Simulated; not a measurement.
# Photoemission of amorphous In2O3, part 5 of 7

How wide do site differences make the core lines of amorphous In2O3? Spin–orbit coupling is left out of the bands throughout.

DFT, LDA, plane-wave PAW, scalar-relativistic; PAW set soft_1.

So far. Step 5 (Dynamics at 300 K): Beyond half the shortest lattice vector, 3.8 Å, g(r) counts periodic images.

## Step 6: Relaxing the atoms

The quenched cell is relaxed to a local minimum.

input.yaml reads:

```yaml
crystal:
  lattice:
    - [7.5607904869, 0.0, 0.0]
    - [0.0, 7.5607904869, 0.0]
    - [0.0, 0.0, 7.5607904869]
  atoms:
    - { symbol: In, position: [0.8862461397, 0.9687408867, 0.6061209398] }
    - { symbol: In, position: [0.6077316389, 0.3413736932, 0.4347131185] }
    - { symbol: In, position: [0.348189094, 1.0812378432, 0.6220701655] }
    - { symbol: In, position: [0.8410662, 0.6369190115, 0.2281131518] }
    - { symbol: In, position: [1.0374331608, 1.2534084347, 0.3066284371] }
    - { symbol: In, position: [0.2015943743, 0.5921038846, 0.5464482179] }
    - { symbol: In, position: [0.5136153792, 0.7802280832, -0.1331792301] }
    - { symbol: In, position: [1.1144450995, 0.9435378427, 1.0348009162] }
    - { symbol: In, position: [0.455901967, 0.8521573615, 0.3461406936] }
    - { symbol: In, position: [0.8817701665, 0.5479746943, 0.7921605005] }
    - { symbol: In, position: [0.2835723658, 0.3348852854, 0.8995357509] }
    - { symbol: In, position: [0.7326556102, 0.1079576126, 0.0226909208] }
    - { symbol: O, position: [0.59599905, 0.6188957267, 0.3546048081] }
    - { symbol: O, position: [0.9532107748, 0.253422162, 0.5911398624] }
    - { symbol: O, position: [0.1147061795, 0.5105722855, 0.3005975888] }
    - { symbol: O, position: [0.6056051263, 1.0527730568, 0.4807635902] }
    - { symbol: O, position: [0.1554273969, 0.5512934513, -0.1964843785] }
    - { symbol: O, position: [0.3568436958, 0.8151442945, 0.0902781846] }
    - { symbol: O, position: [0.7838118015, 0.3426226355, 0.6563651968] }
    - { symbol: O, position: [0.757495683, -0.0901326089, 0.8328085931] }
    - { symbol: O, position: [0.9237745209, 0.6949467996, 0.56725563] }
    - { symbol: O, position: [0.8867192725, 0.9171300831, 0.1857977359] }
    - { symbol: O, position: [0.3923546523, 0.7947914868, -0.3768195072] }
    - { symbol: O, position: [0.4634543131, 1.1279423637, -0.0964247157] }
    - { symbol: O, position: [0.3687443885, 0.3561261379, 0.6074787268] }
    - { symbol: O, position: [0.6930288092, 0.5796818516, -0.0149569138] }
    - { symbol: O, position: [1.0633396298, 0.2221915886, 0.0320482782] }
    - { symbol: O, position: [0.1166670529, 0.9863714977, 0.7567842355] }
    - { symbol: O, position: [0.2372083083, 1.0588983309, 0.3715249084] }
    - { symbol: O, position: [0.7700167301, 1.3041510423, 0.2286787619] }
kpoints:
  mp_grid: { grid: [2, 2, 2] }
scf:
  occupations: { method: fermi_dirac, width: 0.03 }
  n_extra_bands: 23
hamiltonian:
  xc: lda
  pseudopotentials: { kind: paw, paw: { folder: soft_1 }, xc_functional: pbe }
output:
  forces: true
relax:
  f_tol: 0.05
  max_steps: 60
```

Command:

```bash
dft run input.yaml --threads 8 --pin off --max-ram 23552MiB --backend cpu --events-out ev --progress --plain --runs-dir out
```

Numbers of over 12 decimals in the logs are rounded to 6 here.

The log of the run:

```text
[...]
Crystal: 30 atoms, lattice volume = 432.217 Å³
Basis set: ecut = 420 eV, 8385 PW (Γ)
Bands: 155, of which v1, the nominal top of the filled ones, is band 132 counted from 1 (131 counted from 0)
Symmetry: 1 space group operations
[...]
k-points: 8
[...]
SCF iter   1: F=—  HF=-75477.289701 eV  |F-HF|=—  |Δ(HF+E_count)|=         —  Δρ=7.20e-2  dr2=2.46e1  ethr=3.10e-3  ⟨swp⟩=6.0  Hψ=4526  notcnv=0
[...]
SCF iter   8: F=-75470.809397 eV  HF=-75470.809397 eV  |F-HF|=1.14e-7  |Δ(HF+E_count)|=   2.47e-6  Δρ=2.52e-5  dr2=2.29e-6  ethr=1.37e-8  ⟨swp⟩=3.6  Hψ=3427  notcnv=0
SCF 1 converged in 8 iterations: F = -75470.809397 eV  dr2 = 2.29e-6
[...]
relax step   1: F+E_penalty+E_count = -75470.80939727 eV  Δ(F+E_penalty+E_count) = +0.000e0 eV  max|allowed force component| = 1.950e0 eV/Å  Δτ_max = 0.0000 Å  (8 SCF iters, dr2 threshold 6.25e-5 eV, accepted)
[...]
SCF iter   7: F=-75471.729477 eV  HF=-75471.729482 eV  |F-HF|=4.77e-6  |Δ(HF+E_count)|=   2.30e-5  Δρ=5.70e-5  dr2=1.31e-5  ethr=3.79e-8  ⟨swp⟩=2.0  Hψ=4094  notcnv=0
SCF 2 converged in 7 iterations: F = -75471.729477 eV  dr2 = 1.31e-5
[...]
relax step   2: F+E_penalty+E_count = -75471.72947678 eV  Δ(F+E_penalty+E_count) = -9.201e-1 eV  max|allowed force component| = 7.376e-1 eV/Å  Δτ_max = 0.1712 Å  (7 SCF iters, dr2 threshold 1.00e-4 eV, accepted)
[...]
SCF iter   6: F=-75472.020558 eV  HF=-75472.020561 eV  |F-HF|=3.08e-6  |Δ(HF+E_count)|=   1.69e-5  Δρ=8.20e-5  dr2=1.44e-5  ethr=1.29e-8  ⟨swp⟩=2.4  Hψ=4372  notcnv=0
SCF 3 converged in 6 iterations: F = -75472.020558 eV  dr2 = 1.44e-5
relax step   3: F+E_penalty+E_count = -75472.02055839 eV  Δ(F+E_penalty+E_count) = -2.911e-1 eV  max|allowed force component| = 3.640e-1 eV/Å  Δτ_max = 0.2000 Å  (6 SCF iters, dr2 threshold 3.40e-5 eV, accepted)
[... from here on, the SCF cycles and remarks between the steps are left out ...]
relax step   4: F+E_penalty+E_count = -75472.05588565 eV  Δ(F+E_penalty+E_count) = -3.533e-2 eV  max|allowed force component| = 2.262e-1 eV/Å  Δτ_max = 0.2000 Å  (8 SCF iters, dr2 threshold 1.90e-5 eV, accepted)
relax step   5: F+E_penalty+E_count = -75472.08871737 eV  Δ(F+E_penalty+E_count) = -3.283e-2 eV  max|allowed force component| = 9.604e-2 eV/Å  Δτ_max = 0.1986 Å  (7 SCF iters, dr2 threshold 1.25e-5 eV, accepted)
relax step   6: F+E_penalty+E_count = -75472.09924765 eV  Δ(F+E_penalty+E_count) = -1.053e-2 eV  max|allowed force component| = 8.704e-2 eV/Å  Δτ_max = 0.0523 Å  (9 SCF iters, accepted)
relax step   7: F+E_penalty+E_count = -75472.10864863 eV  Δ(F+E_penalty+E_count) = -9.401e-3 eV  max|allowed force component| = 1.330e-1 eV/Å  Δτ_max = 0.0641 Å  (10 SCF iters, accepted)
relax step   8: F+E_penalty+E_count = -75472.15776853 eV  Δ(F+E_penalty+E_count) = -4.912e-2 eV  max|allowed force component| = 2.716e-1 eV/Å  Δτ_max = 0.1477 Å  (8 SCF iters, dr2 threshold 1.45e-5 eV, accepted)
relax step   9: F+E_penalty+E_count = -75472.28253475 eV  Δ(F+E_penalty+E_count) = -1.248e-1 eV  max|allowed force component| = 4.175e-1 eV/Å  Δτ_max = 0.1924 Å  (7 SCF iters, dr2 threshold 7.38e-5 eV, accepted)
relax step  10: F+E_penalty+E_count = -75472.39125446 eV  Δ(F+E_penalty+E_count) = -1.087e-1 eV  max|allowed force component| = 8.233e-1 eV/Å  Δτ_max = 0.1975 Å  (7 SCF iters, dr2 threshold 1.00e-4 eV, accepted)
relax step  11: F+E_penalty+E_count = -75472.52816503 eV  Δ(F+E_penalty+E_count) = -1.369e-1 eV  max|allowed force component| = 3.293e-1 eV/Å  Δτ_max = 0.1659 Å  (6 SCF iters, dr2 threshold 1.00e-4 eV, accepted)
relax step  12: F+E_penalty+E_count = -75472.65266497 eV  Δ(F+E_penalty+E_count) = -1.245e-1 eV  max|allowed force component| = 2.713e-1 eV/Å  Δτ_max = 0.1955 Å  (8 SCF iters, dr2 threshold 1.74e-5 eV, accepted)
relax step  13: F+E_penalty+E_count = -75472.75241465 eV  Δ(F+E_penalty+E_count) = -9.975e-2 eV  max|allowed force component| = 3.312e-1 eV/Å  Δτ_max = 0.1921 Å  (8 SCF iters, dr2 threshold 1.18e-5 eV, accepted)
relax step  14: F+E_penalty+E_count = -75472.77537569 eV  Δ(F+E_penalty+E_count) = -2.296e-2 eV  max|allowed force component| = 2.918e-1 eV/Å  Δτ_max = 0.1949 Å  (7 SCF iters, dr2 threshold 7.44e-5 eV, accepted)
relax step  15: F+E_penalty+E_count = -75472.80376480 eV  Δ(F+E_penalty+E_count) = -2.839e-2 eV  max|allowed force component| = 1.976e-1 eV/Å  Δτ_max = 0.2000 Å  (7 SCF iters, dr2 threshold 6.61e-5 eV, accepted)
relax step  16: F+E_penalty+E_count = -75472.82416295 eV  Δ(F+E_penalty+E_count) = -2.040e-2 eV  max|allowed force component| = 1.255e-1 eV/Å  Δτ_max = 0.0527 Å  (6 SCF iters, dr2 threshold 1.79e-5 eV, accepted)
relax step  17: F+E_penalty+E_count = -75472.81670818 eV  Δ(F+E_penalty+E_count) = +7.455e-3 eV  max|allowed force component| = 2.647e-1 eV/Å  Δτ_max = 0.1435 Å  (8 SCF iters, dr2 threshold 6.36e-6 eV, rejected (line search))
relax step  18: F+E_penalty+E_count = -75472.84078828 eV  Δ(F+E_penalty+E_count) = -1.663e-2 eV  max|allowed force component| = 4.629e-2 eV/Å  Δτ_max = 0.0702 Å  (10 SCF iters, accepted)
relax step  19: F+E_penalty+E_count = -75472.84254850 eV  Δ(F+E_penalty+E_count) = -1.760e-3 eV  max|allowed force component| = 1.415e-1 eV/Å  Δτ_max = 0.0965 Å  (9 SCF iters, accepted)
relax step  20: F+E_penalty+E_count = -75472.79752002 eV  Δ(F+E_penalty+E_count) = +4.503e-2 eV  max|allowed force component| = 5.198e-1 eV/Å  Δτ_max = 0.1500 Å  (8 SCF iters, dr2 threshold 2.72e-6 eV, rejected (line search))
relax step  21: F+E_penalty+E_count = -75472.84986863 eV  Δ(F+E_penalty+E_count) = -7.320e-3 eV  max|allowed force component| = 9.660e-2 eV/Å  Δτ_max = 0.0582 Å  (10 SCF iters, accepted)
relax step  22: F+E_penalty+E_count = -75472.85353125 eV  Δ(F+E_penalty+E_count) = -3.663e-3 eV  max|allowed force component| = 4.586e-2 eV/Å  Δτ_max = 0.0750 Å  (7 SCF iters, dr2 threshold 4.35e-6 eV, accepted)
[...]
SCF iter   4: F=-75472.853531 eV  HF=-75472.853532 eV  |F-HF|=3.29e-8  |Δ(HF+E_count)|=   5.62e-9  Δρ=3.22e-6  dr2=3.91e-8  ethr=3.79e-11  ⟨swp⟩=4.0  Hψ=3727  notcnv=0
SCF 23 converged in 4 iterations: F = -75472.853531 eV  dr2 = 3.91e-8
relax step  23: F+E_penalty+E_count = -75472.85353148 eV  Δ(F+E_penalty+E_count) = -2.373e-7 eV  max|allowed force component| = 4.584e-2 eV/Å  Δτ_max = 0.0000 Å  (4 SCF iters, accepted)
SCF converged after 4 iterations
Free energy (F): -75472.853531 eV
[...]
Internal energy: -75472.853531 eV  (E = F + TS)
E sigma→0 (E₀):  -75472.853531 eV
Entropy (-TS):   -0.000000 eV (-0.000 meV/atom)
Fermi energy:    8.506996 eV
[...]
--- Forces (eV/Å), atoms counted from 1 ---
  atom   1  In    -0.01542069     0.00575111     0.02823235
  atom   2  In     0.02245945    -0.00418233    -0.00901496
  atom   3  In     0.00507272    -0.01582844     0.01011555
  atom   4  In     0.00623723     0.00361893    -0.00771513
  atom   5  In     0.00354783    -0.00883469    -0.01434809
  atom   6  In    -0.00450972     0.01136370     0.02381207
  atom   7  In    -0.00642670    -0.03353559     0.00302289
  atom   8  In    -0.01145882     0.01439350     0.00543806
  atom   9  In     0.00739230     0.01474975     0.00607658
  atom  10  In    -0.01784419    -0.00553219    -0.00987217
  atom  11  In     0.02690113     0.00787722    -0.00201009
  atom  12  In     0.01113429     0.01559161     0.00674569
  atom  13  O      0.01214243    -0.01172106     0.00082604
  atom  14  O      0.01125749     0.02324565    -0.02529988
  atom  15  O     -0.01856679    -0.00045376     0.01761838
  atom  16  O     -0.01982520     0.00057470     0.00142091
  atom  17  O      0.00189313     0.02042485    -0.03134036
  atom  18  O      0.00214678    -0.00083054     0.00371035
  atom  19  O      0.02233756     0.02294509     0.02226108
  atom  20  O     -0.00552939    -0.00566402    -0.00170873
  atom  21  O      0.01407593    -0.02978692    -0.00421010
  atom  22  O      0.00735552    -0.00047858     0.01477799
  atom  23  O     -0.01064376    -0.01171551    -0.03600830
  atom  24  O     -0.01990633    -0.00000242    -0.01653630
  atom  25  O      0.00852707     0.00491106    -0.01550893
  atom  26  O     -0.00782259    -0.00213994     0.02689112
  atom  27  O     -0.00872456    -0.02115771     0.04583996
  atom  28  O     -0.00795715    -0.00054539    -0.01846552
  atom  29  O      0.01000010     0.00797327    -0.00171885
  atom  30  O     -0.01781647    -0.00105227    -0.02302208
  max |Σ_I F_I| component: 4.09e-5 eV/Å
--- Relaxed structure (23 steps of the walk, 21 accepted, 0 SCFs on fresh bases) ---
  F+E_penalty+E_count = -75472.85353148 eV   max|allowed force component| = 4.584e-2 eV/Å
  atoms:
    - { symbol: In, position: [0.861495, 0.974345, 0.626132] }
    - { symbol: In, position: [0.583052, 0.329237, 0.401529] }
    - { symbol: In, position: [0.337619, 1.075449, 0.653530] }
    - { symbol: In, position: [0.851104, 0.650762, 0.242930] }
    - { symbol: In, position: [1.087711, 1.256203, 0.338076] }
    - { symbol: In, position: [0.194254, 0.605133, 0.544036] }
    - { symbol: In, position: [0.505724, 0.711042, -0.098786] }
    - { symbol: In, position: [1.149103, 0.964995, 1.055168] }
    - { symbol: In, position: [0.466145, 0.847285, 0.367212] }
    - { symbol: In, position: [0.866567, 0.563856, 0.771870] }
    - { symbol: In, position: [0.316521, 0.408458, 0.956467] }
    - { symbol: In, position: [0.672593, 0.081016, 0.033605] }
    - { symbol: O, position: [0.596850, 0.606863, 0.340336] }
    - { symbol: O, position: [0.932273, 0.237859, 0.573327] }
    - { symbol: O, position: [0.093283, 0.534918, 0.295910] }
    - { symbol: O, position: [0.598619, 1.052076, 0.493904] }
    - { symbol: O, position: [0.122879, 0.499982, -0.216353] }
    - { symbol: O, position: [0.430697, 0.902242, 0.096189] }
    - { symbol: O, position: [0.787183, 0.357277, 0.597016] }
    - { symbol: O, position: [0.703275, -0.101078, 0.833205] }
    - { symbol: O, position: [0.917825, 0.719873, 0.547091] }
    - { symbol: O, position: [0.901111, 0.907383, 0.156847] }
    - { symbol: O, position: [0.392525, 0.771710, -0.367113] }
    - { symbol: O, position: [0.473589, 1.199881, -0.136801] }
    - { symbol: O, position: [0.325595, 0.336983, 0.502472] }
    - { symbol: O, position: [0.733445, 0.569869, -0.00384387] }
    - { symbol: O, position: [1.157345, 0.233105, 0.082730] }
    - { symbol: O, position: [0.108031, 0.981593, 0.783804] }
    - { symbol: O, position: [0.212245, 0.997825, 0.396275] }
    - { symbol: O, position: [0.763971, 1.261203, 0.210921] }
```

The job ended after 58 s (8 threads of INTEL XEON PLATINUM 8581C at 2.10GHz (Emerald Rapids), shared host; peak memory 2.5 GiB; 7.1 min of CPU time).

Step by step (22 of 23):

```csv
step,energy less that of the first step (eV),largest force component (eV/Å)
1,0.0000,1.9496
2,-0.9201,0.7376
3,-1.2112,0.3640
4,-1.2465,0.2262
5,-1.2793,0.0960
6,-1.2899,0.0870
7,-1.2993,0.1330
8,-1.3484,0.2716
9,-1.4731,0.4175
10,-1.5819,0.8233
11,-1.7188,0.3293
13,-1.9430,0.3312
14,-1.9660,0.2918
15,-1.9944,0.1976
16,-2.0148,0.1255
17,-2.0073,0.2647
18,-2.0314,0.0463
19,-2.0332,0.1415
20,-1.9881,0.5198
21,-2.0405,0.0966
22,-2.0441,0.0459
23,-2.0441,0.0458
```

Relaxation steps 17, 20 were tried and not accepted.

The atoms that moved most (Å):

```csv
atom,dx,dy,dz,length
O25,-0.326,-0.145,-0.794,0.870
O18,0.558,0.659,0.045,0.865
O27,0.711,0.083,0.383,0.812
In11,0.249,0.556,0.430,0.746
O24,0.077,0.544,-0.305,0.628
In7,-0.060,-0.523,0.260,0.587
O29,-0.189,-0.462,0.187,0.533
In12,-0.454,-0.204,0.083,0.505
```

This step gave:

| Item | Value |
| --- | --- |
| free energy | -75472.8535 eV |
| Fermi energy | 8.507 eV |
| gap by band count | 0.8333 eV |

The relaxation ends 68 meV an atom lower, with a largest force component of 0.046 eV/Å.

(Continued in part 6 of 7.)

[Logs are printed without paths, hosts, clocks, repeated set-up lines and the standing remarks that a program may print on its own settings, such as how far it seeks lower states.]

[Hosts, paths, dates, database ids (printed as entryN), source tags and the programs' standing remarks are cut or masked in the printed files.]

[Maps of the electrostatic potential energy from the program leave out the sawtooth potential of an applied field or a dipole correction, so their vacuum need not be flat; work functions include it.]
